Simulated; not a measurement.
# Ca on Nb(100): change of the work function, part 2 of 3

Wanted: Δφ(θ) for Ca/Nb(100), starting from the top site.

Plane-wave DFT, PBE, built-in PAW (the session's first sound run).

So far, work function, upper face (eV): step 2 (the clean slab) 3.60; step 3 (46 atoms, coverage 0.111 ML, cell 3x3) 2.84.

**4. Adsorbate added, k-mesh 5×5×1, coverage 0.25 ML**

System of this step: Ca/Nb(100). The cell holds 21 atoms: 20 Nb and 1 Ca. Its edges and angles: a = 6.600 Å, b = 6.600 Å, c = 28.007 Å, α = 90.0°, β = 90.0°, γ = 90.0°. Vacuum lies along c.

Another coverage, to see how the dipoles act on each other as their distance changes.

Contents of input.yaml:

```yaml
crystal:
  lattice:
    - [6.6, 0.0, 0.0]
    - [0.0, 6.6, 0.0]
    - [0.0, 0.0, 28.0071945888]
  atoms:
    - { symbol: Nb, position: [0.0, 0.0, 0.3213460017] }
    - { symbol: Nb, position: [0.25, 0.25, 0.3802594354] }
    - { symbol: Nb, position: [0.0, 0.0, 0.4391526031] }
    - { symbol: Nb, position: [0.25, 0.25, 0.4996711904] }
    - { symbol: Nb, position: [0.0, 0.0, 0.551186751] }
    - { symbol: Nb, position: [0.0, 0.5, 0.3213460017] }
    - { symbol: Nb, position: [0.25, 0.75, 0.3802594354] }
    - { symbol: Nb, position: [0.0, 0.5, 0.4391526031] }
    - { symbol: Nb, position: [0.25, 0.75, 0.4996711904] }
    - { symbol: Nb, position: [0.0, 0.5, 0.551186751] }
    - { symbol: Nb, position: [0.5, 0.0, 0.3213460017] }
    - { symbol: Nb, position: [0.75, 0.25, 0.3802594354] }
    - { symbol: Nb, position: [0.5, 0.0, 0.4391526031] }
    - { symbol: Nb, position: [0.75, 0.25, 0.4996711904] }
    - { symbol: Nb, position: [0.5, 0.0, 0.551186751] }
    - { symbol: Nb, position: [0.5, 0.5, 0.3213460017] }
    - { symbol: Nb, position: [0.75, 0.75, 0.3802594354] }
    - { symbol: Nb, position: [0.5, 0.5, 0.4391526031] }
    - { symbol: Nb, position: [0.75, 0.75, 0.4996711904] }
    - { symbol: Nb, position: [0.5, 0.5, 0.551186751] }
    - { symbol: Ca, position: [0.0, 0.0, 0.6786539983] }
kpoints:
  mp_grid: { grid: [5, 5, 1] }
hamiltonian:
  xc: pbe
scf:
  occupations: { method: fermi_dirac, width: 0.1 }
  convergence: { dr2_threshold: 1.0e-08 }
efield:
  axis: 3
  dipole_correction: true
  ramp_position: 0.97
  ramp_width: 0.06
relax:
  f_tol: 0.02
  max_steps: 60
  constraints: [{ sites: [0, 1, 5, 6, 10, 11, 15, 16] }]
output:
  bader: true
  dos: { projected: true, e_range: [-8, 4] }
  write_potential: true
  write_density: true
  volumetric_format: npy
  elf: true
```

On the command line:

```
dft run input.yaml --threads 4 --pin off --max-ram 12288MiB --backend cpu --events-out ev --progress --plain --runs-dir out
```

It took 6.1 min on 4 threads of Arm Neoverse V1, shared host; peak memory 4.2 GiB.

The steps of the relaxation:

```
step  energy less that of the first step (eV)  largest force component (eV/Å)
   1                                   0.0000                          0.7856
   2                                  -0.0958                          0.8296
   3                                  -0.2898                          0.5840
   4                                  -0.3715                          0.2056
   5                                  -0.3965                          0.2048
   6                                  -0.4024                          0.1191
   7                                  -0.4036                          0.0075
```

The run keeps the 8 symmetry operations that it works with, so distortions that break them were not tested.

The atoms that moved most (Å):

```
atom     dx     dy      dz  length
Ca21  0.000  0.000  -0.789   0.789
 Nb5  0.000  0.000  -0.140   0.140
Nb15  0.000  0.000   0.065   0.065
Nb10  0.000  0.000   0.065   0.065
Nb20  0.000  0.000   0.047   0.047
 Nb3  0.000  0.000  -0.025   0.025
Nb18  0.000  0.000   0.022   0.022
 Nb4  0.015  0.015   0.000   0.021
```

The relaxed structure:

```cif
data_structure
_symmetry_space_group_name_H-M 'P 1'
_symmetry_Int_Tables_number 1
_cell_length_a 6.6000
_cell_length_b 6.6000
_cell_length_c 28.0072
_cell_angle_alpha 90.000
_cell_angle_beta 90.000
_cell_angle_gamma 90.000
_cell_volume 1219.99
loop_
_atom_site_label
_atom_site_type_symbol
_atom_site_fract_x
_atom_site_fract_y
_atom_site_fract_z
_atom_site_occupancy
Nb1 Nb 0.00000 0.00000 0.32135 1
Nb2 Nb 0.25000 0.25000 0.38026 1
Nb3 Nb 0.00000 0.00000 0.43825 1
Nb4 Nb 0.25226 0.25226 0.49967 1
Nb5 Nb 0.00000 0.00000 0.54620 1
Nb6 Nb 0.00000 0.50000 0.32135 1
Nb7 Nb 0.25000 0.75000 0.38026 1
Nb8 Nb 0.00000 0.50000 0.43925 1
Nb9 Nb 0.25226 0.74774 0.49967 1
Nb10 Nb 0.00000 0.50000 0.55350 1
Nb11 Nb 0.50000 0.00000 0.32135 1
Nb12 Nb 0.75000 0.25000 0.38026 1
Nb13 Nb 0.50000 0.00000 0.43925 1
Nb14 Nb 0.74774 0.25226 0.49967 1
Nb15 Nb 0.50000 0.00000 0.55350 1
Nb16 Nb 0.50000 0.50000 0.32135 1
Nb17 Nb 0.75000 0.75000 0.38026 1
Nb18 Nb 0.50000 0.50000 0.43993 1
Nb19 Nb 0.74774 0.74774 0.49967 1
Nb20 Nb 0.50000 0.50000 0.55286 1
Ca21 Ca 0.00000 0.00000 0.65050 1
```

This step gave:

- energy at zero smearing: -92848.8888 eV
- work function, upper face: 2.593 eV
- work function, lower face: 3.718 eV
- dipole along the normal: 0.2709 e·Å
- step between the vacuum levels: -1.126 eV

The density of states has structure finer than the step of the table below, so its rows give means over 0.25 eV, whole bins alone (the curve runs from -8 to 1.56 eV). Peaks (eV: height): -2.260: 59.4, -2.170: 49.1, -1.950: 76.0, -1.440: 64.5, -1.350: 51.8, -1.080: 44.7, 0.240: 64.3.

Density of states against energy, zero at the Fermi level; means over each step:

```
energy (eV)  density of states (states/eV a cell)
      -5.75                                     0
      -5.50                                 0.502
      -5.25                                  1.42
      -5.00                                  1.41
      -4.75                                  2.58
      -4.50                                  1.16
      -4.25                                  2.73
      -4.00                                  4.98
      -3.75                                  5.23
      -3.50                                  15.0
      -3.25                                  18.8
      -3.00                                  23.3
      -2.75                                  29.0
      -2.50                                  19.9
      -2.25                                  32.8
      -2.00                                  28.0
      -1.75                                  21.1
      -1.50                                  33.1
      -1.25                                  36.2
      -1.00                                  37.3
      -0.75                                  22.0
      -0.50                                  29.7
      -0.25                                  29.0
       0.00                                  23.2
       0.25                                  31.8
       0.50                                  31.5
       0.75                                  26.8
       1.00                                  29.4
       1.25                                  19.1
```

Projected DOS per atom over height of the atomic layer and energy from the Fermi level. Layers: Nb4 Nb4 Nb4 Nb4 Nb4 Ca from below.

Ten even steps from '0' (0.00 states/eV) to '9' (2.50 states/eV), each cell a mean:
```
513141
622261
933392
832361
744462
645361
766674
454650
565650
454440
356540
134420
011100
000000
000000
000000
000000
000000
000000
000000
000000
000000
```
Columns: height of the atomic layer (Å) from 9 to 18.2 (not evenly spaced); rows upwards: energy from the Fermi level (eV) from -7.96 to 1.54.

Electrostatic potential energy in the ca plane at fractional y = 0.000, with atoms of Nb and Ca within 0.2 Å of it. With pseudopotentials it is smooth inside the atoms' cores, unlike the true potential.

Ten even steps from '0' (-75 eV) to '9' (7 eV), each cell a mean:
```
00379997200379974002689851137899999999999999
33689998634689986435899875568999999999999999
77899999878899998878999988889999999999999999
99999999999999999999999999999999999999999999
99999999999999999999999999999999999999999999
88999999999999999989999999999999999999999999
55799999755799998756799999999999999999999999
11479997411479997311589999999999999999999999
00269996200269995100379999999999999999999999
00379997300279996200479999999999999999999999
33689998633689998534689999999999999999999999
77899999887899999878899999999999999999999999
99999999999999999999999999999999999999999999
99999999999999999999999999999999999999999999
88999999988999999889999998889999999999999999
55799998756799997657899986678999999999999999
11479997411489985113799863257999999999999999
00269996100279973001689840036899999999999999
```
Columns run along c (16.0 Å, from fractional 0.32 to 0.89 of the cell; values clipped at the 3rd and 97th percentile), rows up along a (6.6 Å). Atoms in or near the plane, at fractional coordinates: Nb at (0.32, 0.00), Nb at (0.44, 0.00), Nb at (0.55, 0.00), Nb at (0.32, 0.50), Nb at (0.44, 0.50), Nb at (0.55, 0.50), Ca at (0.65, 0.00).

ELF in the ca plane at fractional y = 0.000, with atoms of Nb and Ca within 0.2 Å of it. It is the smooth field of the valence electrons, not physical close to the nuclei.

Values, 10 rows by 16 columns, each cell a mean:
```
0.64 0.37 0.33 0.65 0.40 0.37 0.63 0.43 0.34 0.83 0.41 0.59 0.91 0.60 0.10 0.00
0.32 0.43 0.39 0.28 0.33 0.42 0.30 0.22 0.24 0.29 0.15 0.70 0.81 0.39 0.05 0.00
0.37 0.46 0.45 0.33 0.41 0.46 0.43 0.25 0.36 0.17 0.30 0.64 0.44 0.11 0.01 0.00
0.42 0.40 0.36 0.39 0.32 0.43 0.39 0.26 0.23 0.33 0.30 0.21 0.07 0.01 0.00 0.00
0.57 0.38 0.32 0.58 0.43 0.34 0.57 0.56 0.16 0.21 0.12 0.04 0.01 0.00 0.00 0.00
0.64 0.37 0.32 0.64 0.41 0.36 0.60 0.52 0.17 0.23 0.15 0.06 0.01 0.00 0.00 0.00
0.31 0.43 0.40 0.27 0.32 0.46 0.32 0.18 0.28 0.34 0.36 0.34 0.14 0.02 0.00 0.00
0.37 0.46 0.45 0.34 0.41 0.45 0.41 0.27 0.34 0.10 0.22 0.70 0.59 0.18 0.02 0.00
0.43 0.40 0.36 0.40 0.32 0.40 0.40 0.25 0.23 0.51 0.21 0.67 0.86 0.47 0.07 0.00
0.57 0.38 0.34 0.57 0.42 0.38 0.56 0.48 0.38 0.83 0.46 0.58 0.92 0.63 0.11 0.00
```
Columns run along c (16.0 Å, from fractional 0.32 to 0.89 of the cell), rows up along a (6.6 Å). Atoms in or near the plane, at fractional coordinates: Nb at (0.32, 0.00), Nb at (0.44, 0.00), Nb at (0.55, 0.00), Nb at (0.32, 0.50), Nb at (0.44, 0.50), Nb at (0.55, 0.50), Ca at (0.65, 0.00).

Valence density in the ca plane at fractional y = 0.000, with atoms of Nb and Ca within 0.2 Å of it. It is the smooth field of the valence electrons, not physical close to the nuclei.

Ten even steps from '0' (0.0 e/Å³) to '9' (6.4 e/Å³), each cell a mean:
```
77410001577410013775100027841000000000000000
43200000243100001342000012310000000000000000
00000000000000000010000000000000000000000000
00000000000000000000000000000000000000000000
00000000000000000000000000000000000000000000
00000000000000000000000000000000000000000000
22100000122100000121000000000000000000000000
66310000366300001466200000000000000000000000
77510001577510002677410000000000000000000000
77410001477510001577300000000000000000000000
44200000244200000243100000000000000000000000
00000000000000000000000000000000000000000000
00000000000000000000000000000000000000000000
00000000000000000000000000000000000000000000
00000000000000000000000000000000000000000000
22100000122100001221000001100000000000000000
66310001366300002664100025630000000000000000
77510001677510014776200039951000000000000000
```
Columns run along c (16.0 Å, from fractional 0.32 to 0.89 of the cell), rows up along a (6.6 Å). Atoms in or near the plane, at fractional coordinates: Nb at (0.32, 0.00), Nb at (0.44, 0.00), Nb at (0.55, 0.00), Nb at (0.32, 0.50), Nb at (0.44, 0.50), Nb at (0.55, 0.50), Ca at (0.65, 0.00).

The relaxation took 7 steps and lowered the energy by 0.40 eV; the largest force on the free atoms ends at 0.0075 eV/Å.

By hand: a sheet of dipoles makes a step −p/(ε₀A) in the electron's potential. With e/ε₀ = 180.95 V·Å, p = 0.2709 e·Å and A = 43.56 Å², that is −180.95 × (0.2709) / 43.56 = -1.126 eV, and the two vacuum levels of the run differ by -1.126 eV.

The covered face has 2.59 eV, -1.00 eV against the clean one; the bare back face has moved by -0.01 eV, a measure of how thin the slab is.

**5. Adsorbate added, k-mesh 5×5×1, coverage 0.5 ML**

System of this step: Ca/Nb(100). The cell holds 22 atoms: 20 Nb and 2 Ca. Its edges and angles: a = 6.600 Å, b = 6.600 Å, c = 28.007 Å, α = 90.0°, β = 90.0°, γ = 90.0°. Vacuum lies along c.

input.yaml, as its differences from that of step 4:

```diff
@@ -27,2 +27,3 @@
     - { symbol: Ca, position: [0.0, 0.0, 0.6786539983] }
+    - { symbol: Ca, position: [0.5, 0.5, 0.6786539983] }
 kpoints:
@@ -49,2 +50 @@
   volumetric_format: npy
-  elf: true
```

Wall time 6.5 min (4 threads); peak memory 4.3 GiB; 26 min of CPU time.

Relaxation path:

```
step  energy less that of the first step (eV)  largest force component (eV/Å)
   1                                   0.0000                          0.5213
   2                                  -0.1166                          0.6951
   3                                  -0.3906                          0.3763
   4                                  -0.5001                          0.1544
   5                                  -0.5347                          0.1156
   6                                  -0.5358                          0.1222
   7                                  -0.5377                          0.0130
```

Forces are held to the 16 operations that the run works with; a distortion that breaks them can't arise in this run.

The atoms that moved most (Å):

```
atom     dx     dy      dz  length
Ca21  0.000  0.000  -0.732   0.732
Ca22  0.000  0.000  -0.732   0.732
Nb15  0.000  0.000   0.153   0.153
Nb10  0.000  0.000   0.153   0.153
 Nb5  0.000  0.000  -0.128   0.128
Nb20  0.000  0.000  -0.128   0.128
 Nb9  0.000  0.000  -0.010   0.010
 Nb4  0.000  0.000  -0.010   0.010
```

Final coordinates:

```cif
data_structure
_symmetry_space_group_name_H-M 'P 1'
_symmetry_Int_Tables_number 1
_cell_length_a 6.6000
_cell_length_b 6.6000
_cell_length_c 28.0072
_cell_angle_alpha 90.000
_cell_angle_beta 90.000
_cell_angle_gamma 90.000
_cell_volume 1219.99
loop_
_atom_site_label
_atom_site_type_symbol
_atom_site_fract_x
_atom_site_fract_y
_atom_site_fract_z
_atom_site_occupancy
Nb1 Nb 0.00000 0.00000 0.32135 1
Nb2 Nb 0.25000 0.25000 0.38026 1
Nb3 Nb 0.00000 0.00000 0.43900 1
Nb4 Nb 0.25000 0.25000 0.49931 1
Nb5 Nb 0.00000 0.00000 0.54661 1
Nb6 Nb 0.00000 0.50000 0.32135 1
Nb7 Nb 0.25000 0.75000 0.38026 1
Nb8 Nb 0.00000 0.50000 0.43898 1
Nb9 Nb 0.25000 0.75000 0.49931 1
Nb10 Nb 0.00000 0.50000 0.55665 1
Nb11 Nb 0.50000 0.00000 0.32135 1
Nb12 Nb 0.75000 0.25000 0.38026 1
Nb13 Nb 0.50000 0.00000 0.43898 1
Nb14 Nb 0.75000 0.25000 0.49931 1
Nb15 Nb 0.50000 0.00000 0.55665 1
Nb16 Nb 0.50000 0.50000 0.32135 1
Nb17 Nb 0.75000 0.75000 0.38026 1
Nb18 Nb 0.50000 0.50000 0.43900 1
Nb19 Nb 0.75000 0.75000 0.49931 1
Nb20 Nb 0.50000 0.50000 0.54661 1
Ca21 Ca 0.00000 0.00000 0.65254 1
Ca22 Ca 0.50000 0.50000 0.65254 1
```

The relaxation took 7 steps and lowered the energy by 0.54 eV; the largest force on the free atoms ends at 0.013 eV/Å.

The covered face has 2.75 eV, -0.85 eV against the clean one; the bare back face has moved by -0.02 eV, a measure of how thin the slab is.

**6. Work function against coverage**

This step: plane-wave DFT, PBE, built-in PAW; work function against coverage.

The runs are now put side by side.

This step gave:

```
work function of the clean face     : 3.596 eV
largest change of the work function : -1.003 eV
```

Work function of the covered face against coverage:

```
coverage (adsorbates/nm²)  work function of the covered face (eV)
                     0.00                                    3.60
                     1.02                                    2.84
                     2.30                                    2.59
                     4.59                                    2.75
```

The dipole per adsorbate comes from the change of the cell's dipole. Coverage, by row:

```
coverage (1/nm²)  coverage (ML)  work function (eV)  change (eV)  dipole per adsorbate, positive end outwards (debye)  mean height of the added atoms over the highest substrate atom (Å)
            1.02         0.1111               2.842       -0.754                                                1.965                                                               2.853
           2.296           0.25               2.593       -1.003                                                1.149                                                               2.717
           4.591            0.5               2.747      -0.8487                                                0.476                                                               2.686
```

**7. The 0.25 ML cell at another level of theory, cutoff 420 eV, functional RPBE**

This step: plane-wave DFT, RPBE, built-in PAW.

System of this step: Ca/Nb(100). The cell holds 21 atoms: 20 Nb and 1 Ca. Cell: a = 6.600 Å, b = 6.600 Å, c = 28.007 Å, α = 90.0°, β = 90.0°, γ = 90.0°. Vacuum lies along c.

The geometry is kept and the functional is RPBE.

Contents of input.yaml:

```yaml
crystal:
  lattice:
    - [6.6, 0.0, 0.0]
    - [0.0, 6.6, 0.0]
    - [0.0, 0.0, 28.0071945888]
  atoms:
    - { symbol: Nb, position: [0.0, 0.0, 0.3213460017] }
    - { symbol: Nb, position: [0.25, 0.25, 0.3802594354] }
    - { symbol: Nb, position: [0.0, 0.0, 0.4382504045] }
    - { symbol: Nb, position: [0.2522648113, 0.2522648113, 0.4996727356] }
    - { symbol: Nb, position: [0.0, 0.0, 0.5462044251] }
    - { symbol: Nb, position: [0.0, 0.5, 0.3213460017] }
    - { symbol: Nb, position: [0.25, 0.75, 0.3802594354] }
    - { symbol: Nb, position: [0.0, 0.5, 0.439252458] }
    - { symbol: Nb, position: [0.2522648113, 0.7477351887, 0.4996727356] }
    - { symbol: Nb, position: [0.0, 0.5, 0.5535027422] }
    - { symbol: Nb, position: [0.5, 0.0, 0.3213460017] }
    - { symbol: Nb, position: [0.75, 0.25, 0.3802594354] }
    - { symbol: Nb, position: [0.5, 0.0, 0.439252458] }
    - { symbol: Nb, position: [0.7477351887, 0.2522648113, 0.4996727356] }
    - { symbol: Nb, position: [0.5, 0.0, 0.5535027422] }
    - { symbol: Nb, position: [0.5, 0.5, 0.3213460017] }
    - { symbol: Nb, position: [0.75, 0.75, 0.3802594354] }
    - { symbol: Nb, position: [0.5, 0.5, 0.4399308136] }
    - { symbol: Nb, position: [0.7477351887, 0.7477351887, 0.4996727356] }
    - { symbol: Nb, position: [0.5, 0.5, 0.5528582686] }
    - { symbol: Ca, position: [0.0, 0.0, 0.6504985813] }
kpoints:
  mp_grid: { grid: [5, 5, 1] }
hamiltonian:
  xc: rpbe
scf:
  occupations: { method: fermi_dirac, width: 0.1 }
  convergence: { dr2_threshold: 1.0e-08 }
efield:
  axis: 3
  dipole_correction: true
  ramp_position: 0.97
  ramp_width: 0.06
output:
  write_potential: true
  write_density: true
  volumetric_format: npy
```

Wall time 67 s (4 threads); peak memory 3.9 GiB; 4.4 min of CPU time.

Numbers from this step:

* energy at zero smearing: -92992.0541 eV
* work function, upper face: 2.512 eV
* work function, lower face: 3.566 eV
* dipole along the normal: 0.2537 e·Å
* step between the vacuum levels: -1.054 eV

The work function comes to 2.51 eV, -0.08 eV from the first level.

**8. The 0.25 ML cell at another level of theory, cutoff 1115.67 eV, functional PBE**

This step: plane-wave DFT, PBE, norm-conserving.

The geometry is kept and the functional is PBE; other changes against the main runs: norm-conserving files and cutoff 420 → 1115.67.

input.yaml, as its differences from that of step 7:

```diff
@@ -30,3 +30,4 @@
 hamiltonian:
-  xc: rpbe
+  xc: pbe
+  pseudopotentials: { kind: nc }
 scf:
```

Run time: 12 min. Hardware: 4 threads; peak memory 9.7 GiB.

This step gave:

```
energy at zero smearing        : -37163.4459 eV
work function, upper face      : 2.592 eV
work function, lower face      : 3.719 eV
dipole along the normal        : 0.2713 e·Å
step between the vacuum levels : -1.127 eV
```

The work function comes to 2.59 eV, -0.00 eV from the first level.

**9. The 0.25 ML cell at another level of theory, cutoff 420 eV, functional PBEsol**

This step: plane-wave DFT, PBEsol, built-in PAW.

The geometry is kept and the functional is PBEsol.

input.yaml, as its differences from that of step 8:

```diff
@@ -30,4 +30,3 @@
 hamiltonian:
-  xc: pbe
-  pseudopotentials: { kind: nc }
+  xc: pbesol
 scf:
```

Wall time 67 s (4 threads); peak memory 3.9 GiB.

The work function comes to 2.60 eV, +0.01 eV from the first level.

**10. Side by side**

Times are for 4 threads of Arm Neoverse V1, shared host. The series side by side:

```
no.  functional  work function, upper face (eV)  dipole along the normal (e·Å)    time  memory (GiB)
  1        rpbe                           2.512                         0.2537    67 s           3.9
  2         pbe                           2.592                         0.2713  12 min           9.7
  3      pbesol                           2.605                         0.2880    67 s           3.9
```

(Part 2 of 3 ends here.)

[Logs are printed without paths, hosts, clocks, repeated set-up lines and the standing remarks that a program may print on its own settings, such as how far it seeks lower states.]

[Hosts, paths, dates, database ids (printed as entryN), source tags and the programs' standing remarks are cut or masked in the printed files.]

[Maps of the electrostatic potential energy from the program leave out the sawtooth potential of an applied field or a dipole correction, so their vacuum need not be flat; planar profiles and work functions include it.]

[The density of states shown here was stored with 400 of the rows of the run's finer table, so its peaks can read low, often by over a quarter, or be missed, and its means over a window can be off by a tenth or more.]
